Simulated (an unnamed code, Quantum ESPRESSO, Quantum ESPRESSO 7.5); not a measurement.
## The work function of Sc(0001), 4 layers, one monolayer of Zn on top sites, level by level

Aim: the work function of each face of Sc(0001), 4 layers, one monolayer of Zn on top sites, and how it moves with functional, pseudopotentials and boundary condition.

Main program and level: Quantum ESPRESSO 7.5; plane-wave DFT, PBE, GBRV ultrasoft pseudopotentials (geometry and cross-check by the unnamed code with PAW datasets; geometry under PBE).

**1. The structure**

The cell holds 5 atoms: 4 Sc and 1 Zn. Cell: a = 3.310 Å, b = 3.310 Å, c = 26.914 Å, α = 90.0°, β = 90.0°, γ = 60.0°. It derives from Sc. Vacuum lies along c.

Structure file:

```cif
data_structure
_symmetry_space_group_name_H-M 'P 1'
_symmetry_Int_Tables_number 1
_cell_length_a 3.3100
_cell_length_b 3.3100
_cell_length_c 26.9142
_cell_angle_alpha 90.000
_cell_angle_beta 90.000
_cell_angle_gamma 60.000
_cell_volume 255.37
loop_
_atom_site_label
_atom_site_type_symbol
_atom_site_fract_x
_atom_site_fract_y
_atom_site_fract_z
_atom_site_occupancy
Sc1 Sc 0.66667 0.66667 0.30839 1
Sc2 Sc 0.00000 0.00000 0.40641 1
Sc3 Sc 0.66667 0.66667 0.50442 1
Sc4 Sc 0.00000 0.00000 0.60244 1
Zn5 Zn 0.00000 0.00000 0.71093 1
```

**2. Geometry from the unnamed code**

A relaxation in the unnamed code fixes the structure of this slab for the runs on it.

input.yaml reads:

```yaml
crystal:
  lattice:
    - [3.31, 0.0, 0.0]
    - [1.655, 2.8665440865, 0.0]
    - [0.0, 0.0, 26.91421]
  atoms:
    - { symbol: Sc, position: [0.6666666667, 0.6666666667, 0.3083872794] }
    - { symbol: Sc, position: [0.0, 0.0, 0.406405018] }
    - { symbol: Sc, position: [0.6666666667, 0.6666666667, 0.5044227566] }
    - { symbol: Sc, position: [0.0, 0.0, 0.6024404952] }
    - { symbol: Zn, position: [0.0, 0.0, 0.7109333694] }
kpoints:
  mp_grid: { grid: [12, 12, 1] }
hamiltonian:
  xc: pbe
scf:
  occupations: { method: fermi_dirac, width: 0.1 }
  convergence: { dr2_threshold: 1.0e-08 }
efield:
  axis: 3
  dipole_correction: true
  ramp_position: 0.97
  ramp_width: 0.04
relax:
  f_tol: 0.01
  constraints: [{ sites: [0, 1] }]
output:
  write_potential: true
  write_density: true
  volumetric_format: npy
```

On the command line:

```sh
dft run input.yaml --threads 4 --pin off --max-ram 8192MiB --backend cpu --events-out ev --progress --plain --runs-dir out
```

Numbers of over 12 decimals in the logs are rounded to 6 here.

The log of the run:

```text
Engine: dft, aarch64-unknown-linux-gnu
Pseudopotentials: kind: paw
Pseudopotential: Sc, paw, valence charge 11, recommended cutoff 420 eV (normal), Sc.paw
Pseudopotential: Zn, paw, valence charge 12, recommended cutoff 420 eV (normal), Zn.paw
Functional definition: PBE
  parameter kappa = 0.804
  parameter beta = 0.066725
  exchange = pbe_x(kappa = kappa, mu = beta*pi^2/3)
  correlation = pbe_c(beta = beta)
Crystal: 5 atoms, lattice volume = 255.369 Å³
Basis set: ecut = 420 eV, 5069 PW (Γ), exchange–correlation on 48×48×360 points (8 copies of the dense FFT grid, shifted against one another)
Bands: 34, of which v1, the nominal top of the filled ones, is band 28 counted from 1 (27 counted from 0)
Symmetry: 6 space group operations
Space group: P3m1 (ITA 156), of the structure as read, at distance tolerance 6.3e-5 Å
k-points: 19 of 144 (time reversal used)
Non-local potential: Sc, projectors of the file, l = 0: 3, l = 1: 2, l = 2: 3, l = 3: 1
Non-local potential: Zn, projectors of the file, l = 0: 2, l = 1: 2, l = 2: 3, l = 3: 1
PAW form: soft (Blöchl's): semilocal exchange-correlation on the pseudo side does not see the compensation charge
PAW one-centre angular grid: Sc, 590 points (default); XC on 64 Gauss nodes
PAW one-centre angular grid: Zn, 590 points (default); XC on 64 Gauss nodes
Initial density: superposition of atomic densities (neutral atoms: chi_scale 0, normalization atom), corrected by the library's trained network
Initial wavefunctions: pseudopotential atomic-orbital guess
Functional: x = pbe(κ = 0.804, μ = 0.219515), c = pbe(β = 0.066725)
SCF iter   1: F=—  HF=-11860.579264 eV  |F-HF|=—  |Δ(HF+E_count)|=         —  Δρ=3.59e-3  dr2=1.31e0  ethr=1.77e-3  p=-0.034 e·Å  D=-2.43e-2 V/Å  ΔV_dip=0.65 eV  dr2_dipole=8.56e-1  V_vac-E_F(+/−)=4.13/3.47 eV  ⟨swp⟩=7.5  Hψ=6619  notcnv=0
efield: sawtooth ramp at fractional position 0.9700 (set: `efield.ramp_position`, or a place that a band, a saddle search or an elastic batch's reference lends), width 0.0400; the density the first Hamiltonian is built on has a dipole p = -0.034 e·Å; the dipole correction subtracts the counter field D = -2.43e-2 V/Å, which shifts the + side's vacuum level by +0.65 eV against the − side's; the planar-averaged density in the ramp window peaks in size at 9.0e-5 e/Å³
automatic band count: the SCF goes on with 40 bands, as 34 were too few: the levels above may hold too much charge
preconditioner: auto → LDOS  [metal: Δε(μ)=0.032 eV  Ē_g=4.971 eV  σ=0.100 eV  W_gap=0.08  n_scr=18 (ndim 8)  ℏωp=11.4 eV  f_vac=0.449  D(μ)=10.37/eV (n_scr^D=100)  β→1.0]
SCF iter   2: F=—  HF=-11860.562455 eV  |F-HF|=—  |Δ(HF+E_count)|=   1.68e-2  Δρ=1.25e-3  dr2=9.24e-3  ethr=1.77e-3  p=-0.025 e·Å  D=-1.75e-2 V/Å  ΔV_dip=0.47 eV  dr2_dipole=9.84e-4  V_vac-E_F(+/−)=4.06/3.59 eV  ⟨swp⟩=1.2  Hψ=917  notcnv=0
SCF iter   3: F=—  HF=-11860.563166 eV  |F-HF|=—  |Δ(HF+E_count)|=   7.11e-4  Δρ=6.73e-4  dr2=3.34e-3  ethr=1.65e-5  p=-0.022 e·Å  D=-1.57e-2 V/Å  ΔV_dip=0.42 eV  dr2_dipole=6.32e-5  V_vac-E_F(+/−)=4.04/3.62 eV  ⟨swp⟩=2.0  Hψ=1184  notcnv=0
SCF iter   4: F=—  HF=-11860.563075 eV  |F-HF|=—  |Δ(HF+E_count)|=   9.14e-5  Δρ=4.74e-4  dr2=9.56e-4  ethr=5.97e-6  p=-0.021 e·Å  D=-1.49e-2 V/Å  ΔV_dip=0.40 eV  dr2_dipole=9.20e-5  V_vac-E_F(+/−)=4.03/3.63 eV  ⟨swp⟩=2.0  Hψ=1136  notcnv=0
SCF iter   5: F=—  HF=-11860.562925 eV  |F-HF|=—  |Δ(HF+E_count)|=   1.50e-4  Δρ=2.28e-4  dr2=2.67e-4  ethr=1.71e-6  p=-0.020 e·Å  D=-1.44e-2 V/Å  ΔV_dip=0.39 eV  dr2_dipole=2.41e-5  V_vac-E_F(+/−)=4.02/3.63 eV  ⟨swp⟩=2.0  Hψ=903  notcnv=0
SCF iter   6: F=—  HF=-11860.562898 eV  |F-HF|=—  |Δ(HF+E_count)|=   2.72e-5  Δρ=4.88e-5  dr2=4.00e-5  ethr=4.77e-7  p=-0.020 e·Å  D=-1.40e-2 V/Å  ΔV_dip=0.38 eV  dr2_dipole=3.84e-10  V_vac-E_F(+/−)=4.02/3.64 eV  ⟨swp⟩=2.0  Hψ=872  notcnv=0
SCF iter   7: F=—  HF=-11860.562903 eV  |F-HF|=—  |Δ(HF+E_count)|=   5.64e-6  Δρ=1.70e-5  dr2=5.20e-6  ethr=7.14e-8  p=-0.019 e·Å  D=-1.37e-2 V/Å  ΔV_dip=0.37 eV  dr2_dipole=1.97e-7  V_vac-E_F(+/−)=4.01/3.64 eV  ⟨swp⟩=1.8  Hψ=806  notcnv=0
SCF iter   8: F=—  HF=-11860.562814 eV  |F-HF|=—  |Δ(HF+E_count)|=   8.90e-5  Δρ=5.06e-6  dr2=1.84e-7  ethr=9.29e-9  p=-0.019 e·Å  D=-1.35e-2 V/Å  ΔV_dip=0.36 eV  dr2_dipole=3.65e-11  V_vac-E_F(+/−)=4.01/3.65 eV  ⟨swp⟩=1.9  Hψ=863  notcnv=0
SCF iter   9: F=—  HF=-11860.562814 eV  |F-HF|=—  |Δ(HF+E_count)|=   7.12e-8  Δρ=2.22e-6  dr2=2.45e-8  ethr=3.29e-10  p=-0.019 e·Å  D=-1.34e-2 V/Å  ΔV_dip=0.36 eV  dr2_dipole=8.91e-9  V_vac-E_F(+/−)=4.01/3.65 eV  ⟨swp⟩=2.3  Hψ=1262  notcnv=0
SCF iter  10: F=-11860.562814 eV  HF=-11860.562814 eV  |F-HF|=4.69e-9  |Δ(HF+E_count)|=   2.54e-8  Δρ=1.11e-6  dr2=7.40e-9  ethr=1.79e-11  p=-0.019 e·Å  D=-1.34e-2 V/Å  ΔV_dip=0.36 eV  dr2_dipole=1.66e-12  V_vac-E_F(+/−)=4.01/3.65 eV  ⟨swp⟩=9.1  Hψ=4380  notcnv=0
SCF 1 converged in 10 iterations: F = -11860.562814 eV  dr2 = 7.40e-9
  greatest PAW one-centre occupation: 0.998 electrons in one spin orbital (limit 2), on the Sc atom at site 2 (counted from 0), in its partial waves of l = 0
relax step   1: F+E_penalty+E_count = -11860.56281440 eV  Δ(F+E_penalty+E_count) = +0.000e0 eV  max|allowed force component| = 2.139e-1 eV/Å  Δτ_max = 0.0000 Å  (10 SCF iters, accepted)
Bands: 40, of which v1, the nominal top of the filled ones, is band 28 counted from 1 (27 counted from 0)
Initial density: handed on by an earlier stage of this run
Initial wavefunctions: those handed on with the density
SCF iter   1: F=—  HF=-11860.640290 eV  |F-HF|=—  |Δ(HF+E_count)|=         —  Δρ=7.05e-3  dr2=1.90e0  ethr=3.10e-3  p=-0.019 e·Å  D=-1.34e-2 V/Å  ΔV_dip=0.36 eV  dr2_dipole=8.54e-2  V_vac-E_F(+/−)=4.06/3.69 eV  ⟨swp⟩=3.8  Hψ=1955  notcnv=0
efield: sawtooth ramp at fractional position 0.9700 (set: `efield.ramp_position`, or a place that a band, a saddle search or an elastic batch's reference lends), width 0.0400; the density the first Hamiltonian is built on has a dipole p = -0.019 e·Å; the dipole correction subtracts the counter field D = -1.34e-2 V/Å, which shifts the + side's vacuum level by +0.36 eV against the − side's; the planar-averaged density in the ramp window peaks in size at 2.0e-6 e/Å³
preconditioner: auto → LDOS  [metal: Δε(μ)=0.046 eV  Ē_g=5.019 eV  σ=0.100 eV  W_gap=0.12  n_scr=18 (ndim 8)  ℏωp=11.4 eV  f_vac=0.456  D(μ)=9.69/eV (n_scr^D=100)  β→1.0]
SCF iter   2: F=—  HF=-11860.586182 eV  |F-HF|=—  |Δ(HF+E_count)|=   5.41e-2  Δρ=2.19e-3  dr2=3.31e-2  ethr=3.10e-3  p=-0.018 e·Å  D=-1.30e-2 V/Å  ΔV_dip=0.35 eV  dr2_dipole=1.29e-6  V_vac-E_F(+/−)=3.99/3.64 eV  ⟨swp⟩=1.5  Hψ=939  notcnv=0
[...]
SCF iter   6: F=—  HF=-11860.584576 eV  |F-HF|=—  |Δ(HF+E_count)|=   6.04e-5  Δρ=7.64e-5  dr2=4.30e-5  ethr=4.56e-7  p=-0.017 e·Å  D=-1.18e-2 V/Å  ΔV_dip=0.32 eV  dr2_dipole=1.85e-5  V_vac-E_F(+/−)=3.96/3.65 eV  ⟨swp⟩=2.0  Hψ=956  notcnv=0
SCF iter   7: F=—  HF=-11860.584569 eV  |F-HF|=—  |Δ(HF+E_count)|=   7.05e-6  Δρ=2.74e-5  dr2=4.33e-6  ethr=7.68e-8  p=-0.016 e·Å  D=-1.17e-2 V/Å  ΔV_dip=0.31 eV  dr2_dipole=4.68e-7  V_vac-E_F(+/−)=3.96/3.65 eV  ⟨swp⟩=1.6  Hψ=781  notcnv=0
SCF iter   8: F=—  HF=-11860.584487 eV  |F-HF|=—  |Δ(HF+E_count)|=   8.16e-5  Δρ=8.02e-6  dr2=3.56e-7  ethr=7.72e-9  p=-0.016 e·Å  D=-1.16e-2 V/Å  ΔV_dip=0.31 eV  dr2_dipole=2.55e-9  V_vac-E_F(+/−)=3.96/3.65 eV  ⟨swp⟩=2.0  Hψ=1012  notcnv=0
SCF iter   9: F=—  HF=-11860.584488 eV  |F-HF|=—  |Δ(HF+E_count)|=   1.87e-7  Δρ=2.92e-6  dr2=6.25e-8  ethr=6.35e-10  p=-0.016 e·Å  D=-1.16e-2 V/Å  ΔV_dip=0.31 eV  dr2_dipole=1.26e-9  V_vac-E_F(+/−)=3.96/3.65 eV  ⟨swp⟩=2.1  Hψ=925  notcnv=0
SCF iter  10: F=-11860.584488 eV  HF=-11860.584488 eV  |F-HF|=8.29e-10  |Δ(HF+E_count)|=   1.05e-8  Δρ=9.44e-7  dr2=4.36e-9  ethr=1.79e-11  p=-0.016 e·Å  D=-1.16e-2 V/Å  ΔV_dip=0.31 eV  dr2_dipole=1.98e-10  V_vac-E_F(+/−)=3.96/3.65 eV  ⟨swp⟩=6.7  Hψ=4588  notcnv=0
SCF 2 converged in 10 iterations: F = -11860.584488 eV  dr2 = 4.36e-9
relax step   2: F+E_penalty+E_count = -11860.58448758 eV  Δ(F+E_penalty+E_count) = -2.167e-2 eV  max|allowed force component| = 1.090e-1 eV/Å  Δτ_max = 0.1936 Å  (10 SCF iters, accepted)
SCF iter   1: F=—  HF=-11860.589383 eV  |F-HF|=—  |Δ(HF+E_count)|=         —  Δρ=1.58e-3  dr2=1.42e-1  ethr=6.63e-4  p=-0.016 e·Å  D=-1.16e-2 V/Å  ΔV_dip=0.31 eV  dr2_dipole=5.03e-2  V_vac-E_F(+/−)=3.96/3.65 eV  ⟨swp⟩=2.7  Hψ=1441  notcnv=0
efield: sawtooth ramp at fractional position 0.9700 (set: `efield.ramp_position`, or a place that a band, a saddle search or an elastic batch's reference lends), width 0.0400; the density the first Hamiltonian is built on has a dipole p = -0.016 e·Å; the dipole correction subtracts the counter field D = -1.16e-2 V/Å, which shifts the + side's vacuum level by +0.31 eV against the − side's; the planar-averaged density in the ramp window peaks in size at 4.6e-6 e/Å³
preconditioner: auto → LDOS  [metal: Δε(μ)=0.022 eV  Ē_g=5.107 eV  σ=0.100 eV  W_gap=0.05  n_scr=18 (ndim 8)  ℏωp=11.4 eV  f_vac=0.458  D(μ)=10.62/eV (n_scr^D=112)  β→1.0]
SCF iter   2: F=—  HF=-11860.586711 eV  |F-HF|=—  |Δ(HF+E_count)|=   2.67e-3  Δρ=5.88e-4  dr2=1.76e-3  ethr=2.54e-4  p=-0.015 e·Å  D=-1.06e-2 V/Å  ΔV_dip=0.29 eV  dr2_dipole=9.02e-5  V_vac-E_F(+/−)=3.94/3.65 eV  ⟨swp⟩=1.0  Hψ=912  notcnv=0
SCF iter   3: F=—  HF=-11860.586860 eV  |F-HF|=—  |Δ(HF+E_count)|=   1.50e-4  Δρ=4.90e-4  dr2=1.19e-3  ethr=3.15e-6  p=-0.015 e·Å  D=-1.08e-2 V/Å  ΔV_dip=0.29 eV  dr2_dipole=2.75e-5  V_vac-E_F(+/−)=3.94/3.65 eV  ⟨swp⟩=2.1  Hψ=1186  notcnv=0
SCF iter   4: F=—  HF=-11860.586656 eV  |F-HF|=—  |Δ(HF+E_count)|=   2.04e-4  Δρ=1.68e-4  dr2=2.99e-4  ethr=2.12e-6  p=-0.015 e·Å  D=-1.08e-2 V/Å  ΔV_dip=0.29 eV  dr2_dipole=3.77e-6  V_vac-E_F(+/−)=3.94/3.65 eV  ⟨swp⟩=2.0  Hψ=872  notcnv=0
SCF iter   5: F=—  HF=-11860.586631 eV  |F-HF|=—  |Δ(HF+E_count)|=   2.53e-5  Δρ=6.75e-5  dr2=6.99e-5  ethr=5.34e-7  p=-0.015 e·Å  D=-1.08e-2 V/Å  ΔV_dip=0.29 eV  dr2_dipole=2.56e-8  V_vac-E_F(+/−)=3.94/3.65 eV  ⟨swp⟩=2.0  Hψ=882  notcnv=0
SCF iter   6: F=—  HF=-11860.586608 eV  |F-HF|=—  |Δ(HF+E_count)|=   2.30e-5  Δρ=2.44e-5  dr2=6.51e-6  ethr=1.25e-7  p=-0.015 e·Å  D=-1.08e-2 V/Å  ΔV_dip=0.29 eV  dr2_dipole=4.22e-7  V_vac-E_F(+/−)=3.94/3.65 eV  ⟨swp⟩=1.3  Hψ=766  notcnv=0
SCF iter   7: F=—  HF=-11860.586523 eV  |F-HF|=—  |Δ(HF+E_count)|=   8.54e-5  Δρ=6.07e-6  dr2=1.87e-7  ethr=1.16e-8  p=-0.015 e·Å  D=-1.08e-2 V/Å  ΔV_dip=0.29 eV  dr2_dipole=5.67e-8  V_vac-E_F(+/−)=3.94/3.65 eV  ⟨swp⟩=2.0  Hψ=851  notcnv=0
SCF iter   8: F=—  HF=-11860.586523 eV  |F-HF|=—  |Δ(HF+E_count)|=   1.67e-7  Δρ=2.06e-6  dr2=3.35e-8  ethr=3.34e-10  p=-0.015 e·Å  D=-1.08e-2 V/Å  ΔV_dip=0.29 eV  dr2_dipole=5.90e-10  V_vac-E_F(+/−)=3.94/3.65 eV  ⟨swp⟩=2.0  Hψ=963  notcnv=0
SCF iter   9: F=-11860.586523 eV  HF=-11860.586523 eV  |F-HF|=9.77e-10  |Δ(HF+E_count)|=   7.81e-9  Δρ=6.09e-7  dr2=2.59e-9  ethr=1.79e-11  p=-0.015 e·Å  D=-1.08e-2 V/Å  ΔV_dip=0.29 eV  dr2_dipole=7.19e-12  V_vac-E_F(+/−)=3.94/3.65 eV  ⟨swp⟩=8.3  Hψ=4269  notcnv=0
SCF 3 converged in 9 iterations: F = -11860.586523 eV  dr2 = 2.59e-9
relax step   3: F+E_penalty+E_count = -11860.58652280 eV  Δ(F+E_penalty+E_count) = -2.035e-3 eV  max|allowed force component| = 5.589e-3 eV/Å  Δτ_max = 0.0266 Å  (9 SCF iters, accepted)
NSCF: frozen V_eff on 19 k-points
the band table was solved once a step of the walk had ended and its energy, with any forces and stress, was formed, with the checks that follow a solve (3143 applications of the Hamiltonian). They found nothing against the state; the energy, forces and stress were not computed again (output.eigenvalues in the input reference)
WARN: The output density's exchange-correlation potential varies sharply where the density is thin. Do not read a vacuum level from v_tot or v_xc, or from such a field of the output density. On a cell that repeats whose density bears no net charge and no dipole along the vacuum's axis use v_es (v_loc + v_h of the components); under efield.dipole_correction with no amplitude use v_es + v_field, which holds any externa [...]
SCF converged after 9 iterations
Free energy (F): -11860.586523 eV
Harris-Foulkes:  -11860.586523 eV  (|F-HF|=9.77e-10)
Internal energy: -11860.249390 eV  (E = F + TS)
E sigma→0 (E₀):  -11860.417956 eV
Entropy (-TS):   -0.337133 eV (-67.427 meV/atom)
Fermi energy:    2.253639 eV
Dipole field:    D = -0.010836 V/Å  (p = -0.015292 e·Å, saw-weighted, corrected)
Work function:   Φ+ = 3.9411 eV   Φ− = 3.6495 eV
Levels:          The Fermi level and band energies are counted from a zero that moves with the ramp; work functions are not
--- Per-component energies (eV) ---
  E_band       = -1034.584646
  E_kinetic    = 1167.947567
  E_local      = -40637.929111  (includes V_loc(G=0)·N_el)
  E_nonlocal   = 946.150363
  E_hartree    = 19454.977139
  E_xc         = -549.998911
  E_vxc        = -562.204570  (∫ρ·V_xc dr)
  E_paw        = -5648.329948  (= ΣΔE_a)
  E_vpaw       = -858.779728  (= ΣTr[D̂ρ^β])
  E_aug_tail   = -0.000317  (compensation charges beyond the density's cutoff)
  E_efield     = 0.000083  (sawtooth field / dipole correction)
  E_vefield    = 0.279152  (∫n·V_field dr)
  E_ewald      = 13406.933745
  E_smearing   = -0.337133  (= −TS)
  E_closure    = 0.000000  (closes the sum)
  Σ components = -11860.586523   (vs F -11860.586523, Δ=0.00e0)
--- Forces (eV/Å), atoms counted from 1 ---
  atom   1  Sc     0.00000000     0.00000000     0.24136271
  atom   2  Sc    -0.00000000    -0.00000000    -0.23723896
  atom   3  Sc     0.00000000     0.00000000     0.00089105
  atom   4  Sc    -0.00000000    -0.00000000     0.00057047
  atom   5  Zn     0.00000000     0.00000000    -0.00558940
  max |Σ_I F_I| component: 4.13e-6 eV/Å
--- Band table (eV; the first three rows and the last of 19) ---
  k-point 0: bands = [... 24 lower, -0.6599, 0.2847, 2.0431, 2.3485, 2.8208, 3.3102, 3.6196, 3.6196, ... 8 higher]
  k-point 1: bands = [... 24 lower, -0.5228, 0.4189, 2.1202, 2.3608, 2.7370, 3.2600, 3.4849, 3.5688, ... 8 higher]
  k-point 2: bands = [... 24 lower, -0.1363, 0.7888, 2.2794, 2.3385, 2.5799, 3.1256, 3.1847, 3.2665, ... 8 higher]
  k-point 18: bands = [... 24 lower, 1.7300, 1.7300, 1.8169, 2.1726, 2.3434, 2.4463, 2.4887, 2.7451, ... 8 higher]
--- Relaxed structure (3 steps of the walk, 3 accepted, 0 SCFs on fresh bases) ---
  F+E_penalty+E_count = -11860.58652280 eV   max|allowed force component| = 5.589e-3 eV/Å
  atoms:
    - { symbol: Sc, position: [0.666667, 0.666667, 0.3083872794] }
    - { symbol: Sc, position: [0, 0, 0.406405] }
    - { symbol: Sc, position: [0.666667, 0.666667, 0.503412] }
    - { symbol: Sc, position: [0, 0, 0.596670] }
    - { symbol: Zn, position: [0, 0, 0.702751] }
```

Run time: 12 s. Hardware: 4 threads of Arm Neoverse V2, shared host; peak memory 0.63 GiB.

Step by step:

```
step  energy less that of the first step (eV)  largest force component (eV/Å)
   1                                   0.0000                          0.2139
   2                                  -0.0217                          0.1090
   3                                  -0.0237                          0.0056
```

The atoms that moved most (Å):

```
atom     dx     dy      dz  length
 Zn5  0.000  0.000  -0.220   0.220
 Sc4  0.000  0.000  -0.155   0.155
 Sc3  0.000  0.000  -0.027   0.027
```

Final coordinates:

```xyz
5
Lattice="3.3100 0.0000 0.0000 1.6550 2.8665 0.0000 0.0000 0.0000 26.9142" Properties=species:S:1:pos:R:3
Sc    3.3100    1.9110    8.3000
Sc    0.0000    0.0000   10.9381
Sc    3.3100    1.9110   13.5489
Sc    0.0000    0.0000   16.0589
Zn    0.0000    0.0000   18.9140
```

The relaxation lowers the energy by 5 meV an atom. Held were the atoms numbered 1 and 2; the forces quoted are those on the free ones.

Numbers from this step:

```
free energy                     : -11860.5865 eV
energy at zero smearing         : -11860.4180 eV
smearing term TS                : 0.3371 eV
Fermi energy                    : 2.254 eV
symmetry operations             : 6
work function of the upper face : 3.941 eV
work function of the lower face : 3.649 eV
dipole along the normal         : -0.01529 e·Å
```

(Continued in part 2 of 7.)

[Logs are printed without paths, hosts, clocks, repeated set-up lines and the standing remarks that a program may print on its own settings, such as how far it seeks lower states.]

[Hosts, paths, dates, database ids (printed as entryN), source tags and the programs' standing remarks are cut or masked in the printed files.]

[Maps of the electrostatic potential energy from the unnamed code leave out the sawtooth potential of an applied field or a dipole correction, so their vacuum need not be flat; planar profiles and work functions include it.]
